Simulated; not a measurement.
# Random alloy of the diamond Si-Ge line, x = 0.625 (64 atoms): from LDA to hybrid functionals

What does exact exchange change in random alloy of the diamond Si-Ge line, x = 0.625 (64 atoms)?

Method: Kohn-Sham DFT, PBE, PAW (set soft_2), plane waves.

## (1) The starting structure

The cell holds 64 atoms: 40 Ge and 24 Si. Cell: a = 11.302 Å, b = 11.302 Å, c = 11.302 Å, α = 90.0°, β = 90.0°, γ = 90.0°. It derives from Si (diamond Si-Ge) and Ge, repeated 2×2×2. Diamond Si-Ge: 64 atoms, 40 of 64 Si sites given to Ge at random, cell and internal coordinates interpolated linearly between the end members (Vegard's rule); not relaxed, displaced by a Gaussian of 0.02 Å. Lattice constants are starting values near those of PBE.

Before any run, some limits are plain. The host structure and its lattice constant were typed by rule, without a check against the phase diagram. Only the Γ point is sampled, in a cell whose shortest periodic width is 11 Å.

## (2) Plane-wave single point

The first run fixes the reference, at a cutoff of 420 eV.

Contents of input.yaml:

```yaml
crystal:
  lattice:
    - [11.30175, 0.0, 0.0]
    - [0.0, 11.30175, 0.0]
    - [0.0, 0.0, 11.30175]
  atoms:
    - { symbol: Ge, position: [0.99926, 0.9999, 0.99622] }
    - { symbol: Ge, position: [0.1279, 0.12183, 0.12351] }
    - { symbol: Ge, position: [0.00089, 0.2478, 0.24813] }
    - { symbol: Si, position: [0.12339, 0.37598, 0.37906] }
    - { symbol: Ge, position: [0.25007, 0.99802, 0.25095] }
    - { symbol: Ge, position: [0.37395, 0.12497, 0.37708] }
    - { symbol: Si, position: [0.24868, 0.25002, 0.99845] }
    - { symbol: Ge, position: [0.37472, 0.37545, 0.12325] }
    - { symbol: Si, position: [0.9994, 0.99958, 0.49887] }
    - { symbol: Si, position: [0.1229, 0.12248, 0.62473] }
    - { symbol: Ge, position: [0.99952, 0.25395, 0.74569] }
    - { symbol: Ge, position: [0.1252, 0.37566, 0.87741] }
    - { symbol: Ge, position: [0.25089, 0.99851, 0.75] }
    - { symbol: Ge, position: [0.37596, 0.12445, 0.87636] }
    - { symbol: Si, position: [0.24669, 0.25306, 0.5026] }
    - { symbol: Si, position: [0.37441, 0.37608, 0.62508] }
    - { symbol: Ge, position: [0.99853, 0.50016, 0.00177] }
    - { symbol: Ge, position: [0.12433, 0.62434, 0.12487] }
    - { symbol: Si, position: [0.00077, 0.75226, 0.24888] }
    - { symbol: Si, position: [0.1259, 0.87538, 0.37171] }
    - { symbol: Ge, position: [0.24926, 0.49977, 0.24993] }
    - { symbol: Ge, position: [0.37558, 0.62139, 0.37508] }
    - { symbol: Si, position: [0.2488, 0.74745, 0.00093] }
    - { symbol: Ge, position: [0.3763, 0.87384, 0.12649] }
    - { symbol: Ge, position: [0.99932, 0.50012, 0.49806] }
    - { symbol: Ge, position: [0.1278, 0.62029, 0.62484] }
    - { symbol: Ge, position: [0.00123, 0.7464, 0.74966] }
    - { symbol: Ge, position: [0.12486, 0.87646, 0.87721] }
    - { symbol: Ge, position: [0.24929, 0.49755, 0.75242] }
    - { symbol: Si, position: [0.37716, 0.62418, 0.87562] }
    - { symbol: Ge, position: [0.25068, 0.751, 0.50036] }
    - { symbol: Si, position: [0.37749, 0.87192, 0.62684] }
    - { symbol: Ge, position: [0.50067, 0.99962, 0.00208] }
    - { symbol: Ge, position: [0.62085, 0.12706, 0.12568] }
    - { symbol: Si, position: [0.49799, 0.25077, 0.24946] }
    - { symbol: Ge, position: [0.62958, 0.37825, 0.37578] }
    - { symbol: Ge, position: [0.74873, 0.99897, 0.24942] }
    - { symbol: Si, position: [0.87401, 0.1234, 0.37395] }
    - { symbol: Si, position: [0.74951, 0.24909, 0.99876] }
    - { symbol: Si, position: [0.87336, 0.37951, 0.12239] }
    - { symbol: Ge, position: [0.49819, 0.00077, 0.49943] }
    - { symbol: Si, position: [0.62575, 0.12641, 0.62723] }
    - { symbol: Ge, position: [0.50133, 0.24824, 0.75196] }
    - { symbol: Si, position: [0.62188, 0.3748, 0.87412] }
    - { symbol: Ge, position: [0.74812, 0.00105, 0.74968] }
    - { symbol: Ge, position: [0.8768, 0.12238, 0.8765] }
    - { symbol: Ge, position: [0.75088, 0.25022, 0.49749] }
    - { symbol: Ge, position: [0.87455, 0.37226, 0.62131] }
    - { symbol: Si, position: [0.5058, 0.50172, 0.00317] }
    - { symbol: Ge, position: [0.62424, 0.62623, 0.12623] }
    - { symbol: Ge, position: [0.50106, 0.75001, 0.2496] }
    - { symbol: Ge, position: [0.62134, 0.87608, 0.37575] }
    - { symbol: Si, position: [0.75198, 0.49951, 0.25308] }
    - { symbol: Si, position: [0.87421, 0.62278, 0.37666] }
    - { symbol: Si, position: [0.74917, 0.74778, 0.00022] }
    - { symbol: Ge, position: [0.87634, 0.87543, 0.12588] }
    - { symbol: Si, position: [0.50727, 0.50145, 0.50271] }
    - { symbol: Si, position: [0.62149, 0.62565, 0.62637] }
    - { symbol: Ge, position: [0.49936, 0.74845, 0.7507] }
    - { symbol: Ge, position: [0.62444, 0.87395, 0.87703] }
    - { symbol: Si, position: [0.75236, 0.50054, 0.7492] }
    - { symbol: Ge, position: [0.87591, 0.62647, 0.87612] }
    - { symbol: Ge, position: [0.74743, 0.7494, 0.50064] }
    - { symbol: Ge, position: [0.8761, 0.8767, 0.62634] }
kpoints:
  mp_grid: { grid: [1, 1, 1] }
hamiltonian:
  xc: pbe
scf:
  occupations: { method: gaussian, width: 0.05 }
output:
  forces: true
  stress: true
  populations: true
  dos:
    method: { smearing: { sigma: 0.08 } }
    de: 0.1
    projected: { site_lists: { Ge: [Ge], Si: [Si] } }
  eigenvalues: true
  write_density: true
  write_potential: true
  volumetric_format: npy
```

The run is started by

```bash
$ dft run input.yaml --threads 4 --pin off --max-ram 8192MiB --backend cpu --events-out ev --progress --plain --runs-dir out
```

Numbers of over 12 decimals in the logs are rounded to 6 here.

Log:

```text
Engine: dft, aarch64-unknown-linux-gnu
Pseudopotentials: kind: paw
Pseudopotential: Ge, paw, valence charge 14, recommended cutoff 420 eV (normal), Ge.paw
Pseudopotential: Si, paw, valence charge 4, recommended cutoff 420 eV (normal), Si.paw
[... 5 lines on functional and potentials left out ...]
Crystal: 64 atoms, lattice volume = 1443.567 Å³
Basis set: ecut = 420 eV, 28257 PW (Γ), exchange–correlation on 160×160×160 points (8 copies of the dense FFT grid, shifted against one another)
Bands: 394, of which v1, the nominal top of the filled ones, is band 328 counted from 1 (327 counted from 0)
Symmetry: 1 space group operations
Space group: P1 (ITA 1), of the structure as read, at distance tolerance 1.1e-4 Å
k-points: 1
[... 5 lines on functional and potentials left out ...]
Initial density: superposition of atomic densities (neutral atoms: chi_scale 0, normalization atom), corrected by the library's trained network
Initial wavefunctions: pseudopotential atomic-orbital guess
Functional: x = pbe(κ = 0.804, μ = 0.219515), c = pbe(β = 0.066725)
SCF iter   1: F=—  HF=-187048.735557 eV  |F-HF|=—  |Δ(HF+E_count)|=         —  Δρ=2.07e-3  dr2=6.77e-2  ethr=1.77e-3  ⟨swp⟩=6.0  Hψ=1392  notcnv=0  defer=28
preconditioner: auto → Resta (q_TF=auto, 2.392 Å⁻¹)  ε∞=2.6  [insulator: Δε(μ)=0.410 eV  Ē_g=19.697 eV  σ=0.050 eV  W_gap=1.00  n_scr=340 (ndim 8)  ℏωp=25.0 eV  f_vac=0.024  D(μ)=0.00/eV (n_scr^D=0)  ε∞_Penn≈2.6]
SCF iter   2: F=—  HF=-187048.709254 eV  |F-HF|=—  |Δ(HF+E_count)|=   2.63e-2  Δρ=9.87e-4  dr2=1.80e-2  ethr=1.03e-5  ⟨swp⟩=2.0  Hψ=782  notcnv=0  defer=34
SCF iter   3: F=—  HF=-187048.706283 eV  |F-HF|=—  |Δ(HF+E_count)|=   2.97e-3  Δρ=5.30e-4  dr2=5.82e-3  ethr=2.74e-6  ⟨swp⟩=2.0  Hψ=667  notcnv=0  defer=34
SCF iter   4: F=—  HF=-187048.706187 eV  |F-HF|=—  |Δ(HF+E_count)|=   9.62e-5  Δρ=1.44e-4  dr2=3.55e-4  ethr=8.88e-7  ⟨swp⟩=2.0  Hψ=462  notcnv=0  defer=34
SCF iter   5: F=—  HF=-187048.706265 eV  |F-HF|=—  |Δ(HF+E_count)|=   7.73e-5  Δρ=5.59e-5  dr2=2.42e-4  ethr=5.41e-8  ⟨swp⟩=2.0  Hψ=667  notcnv=0  defer=34
SCF iter   6: F=—  HF=-187048.706287 eV  |F-HF|=—  |Δ(HF+E_count)|=   2.29e-5  Δρ=3.03e-5  dr2=1.50e-5  ethr=3.68e-8  ⟨swp⟩=2.0  Hψ=414  notcnv=0  defer=34
SCF iter   7: F=—  HF=-187048.706675 eV  |F-HF|=—  |Δ(HF+E_count)|=   3.88e-4  Δρ=1.00e-5  dr2=2.62e-6  ethr=2.28e-9  ⟨swp⟩=2.0  Hψ=667  notcnv=0  defer=34
SCF iter   8: F=—  HF=-187048.706676 eV  |F-HF|=—  |Δ(HF+E_count)|=   8.23e-7  Δρ=4.61e-6  dr2=2.60e-7  ethr=4.00e-10  ⟨swp⟩=2.0  Hψ=664  notcnv=0  defer=34
SCF iter   9: F=-187048.706676 eV  HF=-187048.706676 eV  |F-HF|=3.78e-8  |Δ(HF+E_count)|=   3.25e-8  Δρ=1.30e-6  dr2=6.59e-8  ethr=1.52e-11  ⟨swp⟩=16.0  Hψ=3496  notcnv=0
SCF 1 converged in 9 iterations: F = -187048.706676 eV  dr2 = 6.59e-8
  greatest PAW one-centre occupation: 0.998 electrons in one spin orbital (limit 2), on the Ge atom at site 0 (counted from 0), in its partial waves of l = 2
SCF converged after 9 iterations
Free energy (F): -187048.706676 eV
Harris-Foulkes:  -187048.706676 eV  (|F-HF|=3.78e-8)
Internal energy: -187048.706676 eV  (E = F + TS)
E sigma→0 (E₀):  -187048.706676 eV
Fermi energy:    7.563542 eV
--- Per-component energies (eV) ---
  E_band       = -6323.351356
  E_kinetic    = 5411.587698
  E_local      = -114747.646918  (includes V_loc(G=0)·N_el)
  E_nonlocal   = 17376.418740
  E_hartree    = 50976.611092
  E_xc         = -4329.988420
  E_vxc        = -3684.982727  (∫ρ·V_xc dr)
  E_paw        = -93129.929124  (= ΣΔE_a)
  E_vpaw       = -12631.983548  (= ΣTr[D̂ρ^β])
  E_aug_tail   = 0.012713  (compensation charges beyond the density's cutoff)
  E_ewald      = -48605.772455
  E_smearing   = -0.000000  (= −TS)
  E_closure    = 0.000000  (closes the sum)
  Σ components = -187048.706676   (vs F -187048.706676, Δ=0.00e0)
--- Forces (eV/Å), atoms counted from 1 ---
  atom   1  Ge     0.21540917    -0.12480146     0.71418244
  atom   2  Ge    -0.04136739     0.40258301    -0.27355034
  atom   3  Ge    -0.31808562     0.53503108     0.27618240
  atom   4  Si     0.26862950    -0.42461692    -0.46590982
  atom   5  Ge     0.04736616    -0.04177528     0.11282229
  atom   6  Ge    -0.27742471     0.82128204    -0.12556230
  atom   7  Si     0.28469897    -0.12112408     0.16163651
  atom   8  Ge     0.21934741    -0.18742471    -0.22675118
  atom   9  Si     0.25899228     0.18045163    -0.33726197
  atom  10  Si     0.19236227     0.26083967    -0.41030983
  atom  11  Ge     0.35974671    -0.84079054     0.41076847
  atom  12  Ge    -0.11343277    -0.39213276     0.04692655
  atom  13  Ge     0.02337151     0.05157741    -0.45235657
  atom  14  Ge    -0.37165331     0.16810317     0.14620872
[...]
atom  63  Ge     0.11189780    -0.28104699     0.07915025
  atom  64  Ge     0.08327394    -0.13838200    -0.36748985
  max |Σ_I F_I| component: 1.21e-5 eV/Å
--- Stress (GPa, compression-positive) ---
       -0.113721      -0.166939       0.025037
       -0.166939      -0.112129      -0.013782
        0.025037      -0.013782      -0.116556
  P = ⅓ Tr σ = -0.1141 GPa (-1.141 kbar)
--- Band table (eV) ---
  k-point 0: bands = ["-17.3484", "-17.3338", "-17.3298", "-17.3247", [... 378 levels ...], "11.6962", "11.7033", "11.7078", "11.7347", "11.7576", "11.7680", "11.7847", "11.7879", "11.7999", "11.8136", "11.8268", "11.8382"]
--- Löwdin populations: 64 sites ---
  site symbol       q [e]
     0     Ge     13.9650
     1     Ge     13.9924
     2     Ge     14.0392
[...]
63     Ge     13.9943
  spilling = 0.002452 (of n_electrons = 656.000000)
```

The job ended after 25 s (4 threads of Arm Neoverse V1, shared host; peak memory 1.9 GiB).

The run gave:

- free energy: -187048.7067 eV
- free energy per atom: -2922.6360 eV/atom
- SCF cycles: 9
- pressure: -0.1141 GPa
- r.m.s. force component: 0.3728 eV/Å
- longest force: 1.135 eV/Å
- Fermi energy: 7.564 eV
- gap (highest filled to lowest empty level): 0.4063 eV
- spilling of the projection: 0.002452

The r.m.s. force component of 0.37 eV/Å and the pressure of -0.11 GPa set the scale for the differences below.

## (3) Functional HSE06

HSE06 mixes in a quarter of exact exchange at short range, which counters self-interaction, at a higher cost.

This step: Kohn-Sham DFT, HSE06, PAW (set soft_2), plane waves.

Changes to input.yaml since step 2:

```diff
@@ -10,3 +10,3 @@
 hamiltonian:
-  xc: pbe
+  xc: hse06
 scf:
@@ -22,4 +22 @@
   eigenvalues: true
-  write_density: true
-  write_potential: true
-  volumetric_format: npy
```

Log:

```text
Warning: output.stress: scf.convergence.dr2_threshold = 1e-7 eV (the SCF's general default) is looser than the 1.6e-9 eV advised for a printed stress (1e-10 eV for each atom of the cell: 64, of which 16 are counted). What an SCF threshold leaves in a stress goes as its square root, and in the free energy as the threshold itself, and one threshold admits the most on a small cell: [...]
Warning: output.stress: scf.exx.energy_threshold = 1e-6 eV is looser than the 1.6e-7 eV advised for a stress under a hybrid functional (1e-8 eV for each atom of the cell: 64, of which 16 are counted). Every SCF of the exchange loop can meet its threshold on dr2 while the loop round them stops early: [...]
exact exchange: scf.exx.singularity resolves to wigner_seitz, which cuts the screened interaction at the faces of the exchange supercell's Wigner-Seitz cell, so that each pair interacts once, at the shortest of its separations (the periodic images that this leaves out come, [...]
[...]
Crystal: 64 atoms, lattice volume = 1443.567 Å³
Basis set: ecut = 420 eV, 28257 PW (Γ), exchange–correlation on 160×160×160 points (8 copies of the dense FFT grid, shifted against one another)
Bands: 394, of which v1, the nominal top of the filled ones, is band 328 counted from 1 (327 counted from 0)
Symmetry: 1 space group operations
[...]
k-points: 1
[...]
SCF iter   1: F=—  HF=-187048.665289 eV  |F-HF|=—  |Δ(HF+E_count)|=         —  Δρ=1.64e-3  dr2=4.99e-2  ethr=1.77e-3  ⟨swp⟩=20.0  Hψ=1826  notcnv=1
[...]
SCF iter   7: F=—  HF=-187048.693746 eV  |F-HF|=—  |Δ(HF+E_count)|=   1.53e-5  Δρ=3.35e-5  dr2=5.38e-5  ethr=7.81e-9  ⟨swp⟩=7.0  Hψ=915  notcnv=0  defer=11
SCF iter   8: F=-187048.693744 eV  HF=-187048.693744 eV  |F-HF|=2.31e-7  |Δ(HF+E_count)|=   2.08e-6  Δρ=1.44e-5  dr2=2.80e-6  ethr=7.81e-9  ⟨swp⟩=5.0  Hψ=827  notcnv=0  defer=12
SCF 1 stopped early in 8 iterations: F = -187048.693744 eV  dr2 = 2.80e-6
[...]
Exchange kernel: α = 0.2500, screened, ω = 0.2079 Å⁻¹, Wigner–Seitz truncation, v(0) = 958.5960 eV·Å³, q-mesh 1×1×1, nearest image of the exchange supercell L = 11.30 Å, pair-density grid 50×50×50, without the augmentation charges, whose exchange is taken in its separable form (sized by the pseudopotential files, [...]
Frozen-core exchange: fock
SCF iter   1: F=—  HF=-187096.223843 eV  |F-HF|=—  |Δ(HF+E_count)|=         —  Δρ=9.77e-3  dr2=5.10e-1  ethr=4.27e-9  ⟨swp⟩=20.0  Hψ=2905  notcnv=0
[...]
SCF iter   7: F=—  HF=-187096.039587 eV  |F-HF|=—  |Δ(HF+E_count)|=   5.70e-3  Δρ=1.72e-4  dr2=1.48e-3  ethr=4.27e-9  ⟨swp⟩=7.0  Hψ=1653  notcnv=0
SCF iter   8: F=-187096.039250 eV  HF=-187096.039276 eV  |F-HF|=2.67e-5  |Δ(HF+E_count)|=   3.10e-4  Δρ=3.81e-5  dr2=6.18e-5  ethr=4.27e-9  ⟨swp⟩=5.0  Hψ=1243  notcnv=0
SCF 2 stopped early in 8 iterations: F = -187096.039250 eV  dr2 = 6.18e-5
  Residual-converged pass: ⟨swp⟩=3.0  Hψ=957  notcnv=0  max |occ|·‖R‖ = 5.6e-6 eV (tolerance 6.7e-6 eV)  dr2=6.18e-5  dr2_onsite=4.16e-6  max |Δocc| = 4.4e-59
hybrid outer 1: dexx = +2.616e-1 eV, tail = 8.75e-4 eV
[...]
Frozen-core exchange: fock
SCF iter   1: F=—  HF=-187096.046416 eV  |F-HF|=—  |Δ(HF+E_count)|=         —  Δρ=5.98e-5  dr2=4.49e-5  ethr=6.67e-7  ⟨swp⟩=13.0  Hψ=1054  notcnv=0
[...]
SCF iter   6: F=—  HF=-187096.046430 eV  |F-HF|=—  |Δ(HF+E_count)|=   5.54e-8  Δρ=9.53e-7  dr2=7.74e-8  ethr=2.27e-11  ⟨swp⟩=5.0  Hψ=893  notcnv=0  defer=20
SCF iter   7: F=-187096.046430 eV  HF=-187096.046430 eV  |F-HF|=6.40e-9  |Δ(HF+E_count)|=   1.60e-8  Δρ=3.32e-7  dr2=7.74e-9  ethr=1.08e-11  ⟨swp⟩=4.0  Hψ=821  notcnv=0  defer=20
SCF 3 converged in 7 iterations: F = -187096.046430 eV  dr2 = 7.74e-9
[...]
hybrid outer 2: dexx = +1.780e-5 eV, tail = 1.31e-7 eV, Δε = 3.21e-3 eV (about 5.65e-5 eV left of the loop's levels), ΔF = 4.29e-3 eV/Å (tail 4.49e-4)
[...]
Frozen-core exchange: fock
SCF iter   1: F=—  HF=-187096.046430 eV  |F-HF|=—  |Δ(HF+E_count)|=         —  Δρ=7.39e-7  dr2=1.54e-8  ethr=9.95e-11  ⟨swp⟩=20.0  Hψ=1361  notcnv=18
[...]
SCF iter   3: F=-187096.046430 eV  HF=-187096.046430 eV  |F-HF|=3.49e-10  |Δ(HF+E_count)|=   2.91e-9  Δρ=1.73e-7  dr2=1.69e-9  ethr=2.17e-12  ⟨swp⟩=4.0  Hψ=761  notcnv=0
SCF 4 converged in 3 iterations: F = -187096.046430 eV  dr2 = 1.69e-9
[...]
hybrid SCF converged: 3 outer / 18 inner (+8 warm-up), last move |dexx| = 7.10e-9 eV, tail = 3.57e-9 eV
Stability not checked: this state was not tested for a lower state beside it, because the functional holds exact exchange (a hybrid, or Hartree-Fock), whose exchange loop this test does not read (fock_operator; see scf.lower_state_search)
Free energy (F): -187096.046430 eV
Frozen-core exchange: fock
[...]
Internal energy: -187096.046430 eV  (E = F + TS)
E sigma→0 (E₀):  -187096.046430 eV
Fermi energy:    7.551635 eV
[...]
Σ components = -187096.046430   (vs F -187096.046430, Δ=0.00e0)
--- Forces (eV/Å), atoms counted from 1 ---
  atom   1  Ge     0.22859485    -0.12863718     0.75317474
  atom   2  Ge    -0.08142545     0.40516768    -0.25636104
  atom   3  Ge    -0.31464691     0.53724683     0.26812219
  atom   4  Si     0.26570046    -0.42307115    -0.52592748
[...]
atom  64  Ge     0.05207503    -0.18152676    -0.36403202
  max |Σ_I F_I| component: 1.08e-4 eV/Å
--- Stress (GPa, compression-positive) ---
       -2.260040      -0.167768       0.024811
       -0.167768      -2.264985      -0.009468
        0.024811      -0.009468      -2.265489
  P = ⅓ Tr σ = -2.2635 GPa (-22.635 kbar)
--- Band table (eV) ---
[...]
--- Löwdin populations: 64 sites ---
  site symbol       q [e]
     0     Ge     13.9656
     1     Ge     13.9899
     2     Ge     14.0334
[...]
63     Ge     13.9922
  spilling = 0.002620 (of n_electrons = 656.000000)
```

Run time: 7.2 min. Hardware: 4 threads; peak memory 4.4 GiB; 27 min of CPU time.

The program notes that the exchange threshold is loose for the stress and the SCF threshold is loose for the stress.

Forces differ from the reference by 24 meV/Å r.m.s., 6.5 % of their size; the pressure by -2.1 GPa and the gap by +0.70 eV. It took 7.2 min and 26 cycles; the reference's time can't be set against it, since the two runs asked for unlike analyses.

The run gave:

* free energy: -187096.0464 eV
* free energy per atom: -2923.3757 eV/atom
* SCF cycles: 26
* pressure: -2.264 GPa
* r.m.s. force component: 0.3782 eV/Å
* longest force: 1.171 eV/Å
* Fermi energy: 7.552 eV
* gap (highest filled to lowest empty level): 1.106 eV
* spilling of the projection: 0.00262

Length of the force by element:

| element | coordination | atoms | mean length of the force (eV/Å) | spread | least | most |
| --- | --- | --- | --- | --- | --- | --- |
| Ge | all | 40 | 0.561 | 0.285 | 0.0621 | 1.17 |
| Si | all | 24 | 0.656 | 0.230 | 0.232 | 1.09 |

Löwdin charges by element (they lack the spilled electrons, 0.027 e an atom on average):

| element | coordination | atoms | mean charge (e) | spread | least | most |
| --- | --- | --- | --- | --- | --- | --- |
| Ge | all | 40 | 0.0022 | 0.0167 | -0.0334 | 0.0344 |
| Si | all | 24 | 0.0679 | 0.0171 | 0.0414 | 0.0977 |

Charge against the make-up of the first shell:

| Ge neighbours of Ge | atoms | mean charge (e) |
| --- | --- | --- |
| 1 | 6 | -0.025 |
| 2 | 12 | -0.007 |
| 3 | 16 | 0.009 |
| 4 | 6 | 0.028 |

Density of states as counts of states in windows of 1 eV (from the Fermi level), total and the larger projections:

| from (eV) | to (eV) | total | Ge p | Si p | Ge s | Si s |
| --- | --- | --- | --- | --- | --- | --- |
| -14 | -13 | 5.5 | 0.9 | 0.5 | 3.5 | 0.6 |
| -13 | -12 | 19.7 | 3.4 | 1.8 | 11.6 | 2.8 |
| -12 | -11 | 18.9 | 3.2 | 1.7 | 7.3 | 6.6 |
| -11 | -10 | 1.2 | 0.3 | 0.2 | 0.7 | 0.1 |
| -10 | -9 | 34.8 | 8.0 | 4.6 | 13.3 | 8.7 |
| -9 | -8 | 8.0 | 3.3 | 2.0 | 1.4 | 1.2 |
| -8 | -7 | 17.6 | 5.5 | 3.3 | 5.7 | 2.9 |
| -7 | -6 | 6.4 | 2.1 | 1.3 | 1.0 | 2.1 |
| -6 | -5 | 9.3 | 2.7 | 1.8 | 3.0 | 1.7 |
| -5 | -4 | 50.7 | 29.6 | 18.0 | 1.3 | 1.4 |
| -4 | -3 | 12.0 | 7.3 | 4.6 | 0.0 | 0.0 |
| -3 | -2 | 49.8 | 30.0 | 19.4 | 0.0 | 0.0 |
| -2 | -1 | 14.2 | 9.7 | 4.4 | 0.0 | 0.0 |
| -1 | 0 | 6.0 | 3.8 | 2.0 | 0.0 | 0.0 |
| 0 | 1 | 21.1 | 5.8 | 4.3 | 6.0 | 2.9 |
| 1 | 2 | 12.9 | 4.8 | 3.1 | 2.6 | 1.9 |
| 2 | 3 | 33.7 | 13.4 | 9.3 | 4.6 | 2.8 |
| 3 | 4 | 24.2 | 9.3 | 6.6 | 1.3 | 1.2 |

The curve was stored every 0.10 eV, coarse against its broadening of 0.08 eV, so these counts are rough.

Between -26 and -14 eV lie 2 more states.

The stored curve holds about 256 of the 656 electrons; the rest, give or take the few that broadening carries across the Fermi level, lie in deeper levels below its range.

The levels nearest the highest filled one (over half full), pooled over k-points and spins:

| level less the highest filled one (eV) | occupation |
| --- | --- |
| -1.38 | 2 |
| -1.37 | 2 |
| -1.34 | 2 |
| -0.0718 | 2 |
| -0.0391 | 2 |
| 0 | 2 |
| 1.11 | 0 |
| 1.13 | 0 |
| 1.19 | 0 |
| 1.23 | 0 |
| 1.26 | 0 |
| 1.29 | 0 |

(Continued in part 2 of 3.)

[Logs are printed without paths, hosts, clocks, repeated set-up lines and the standing remarks that a program may print on its own settings, such as how far it seeks lower states.]

[Hosts, paths, dates, database ids (printed as entryN), source tags and the programs' standing remarks are cut or masked in the printed files.]
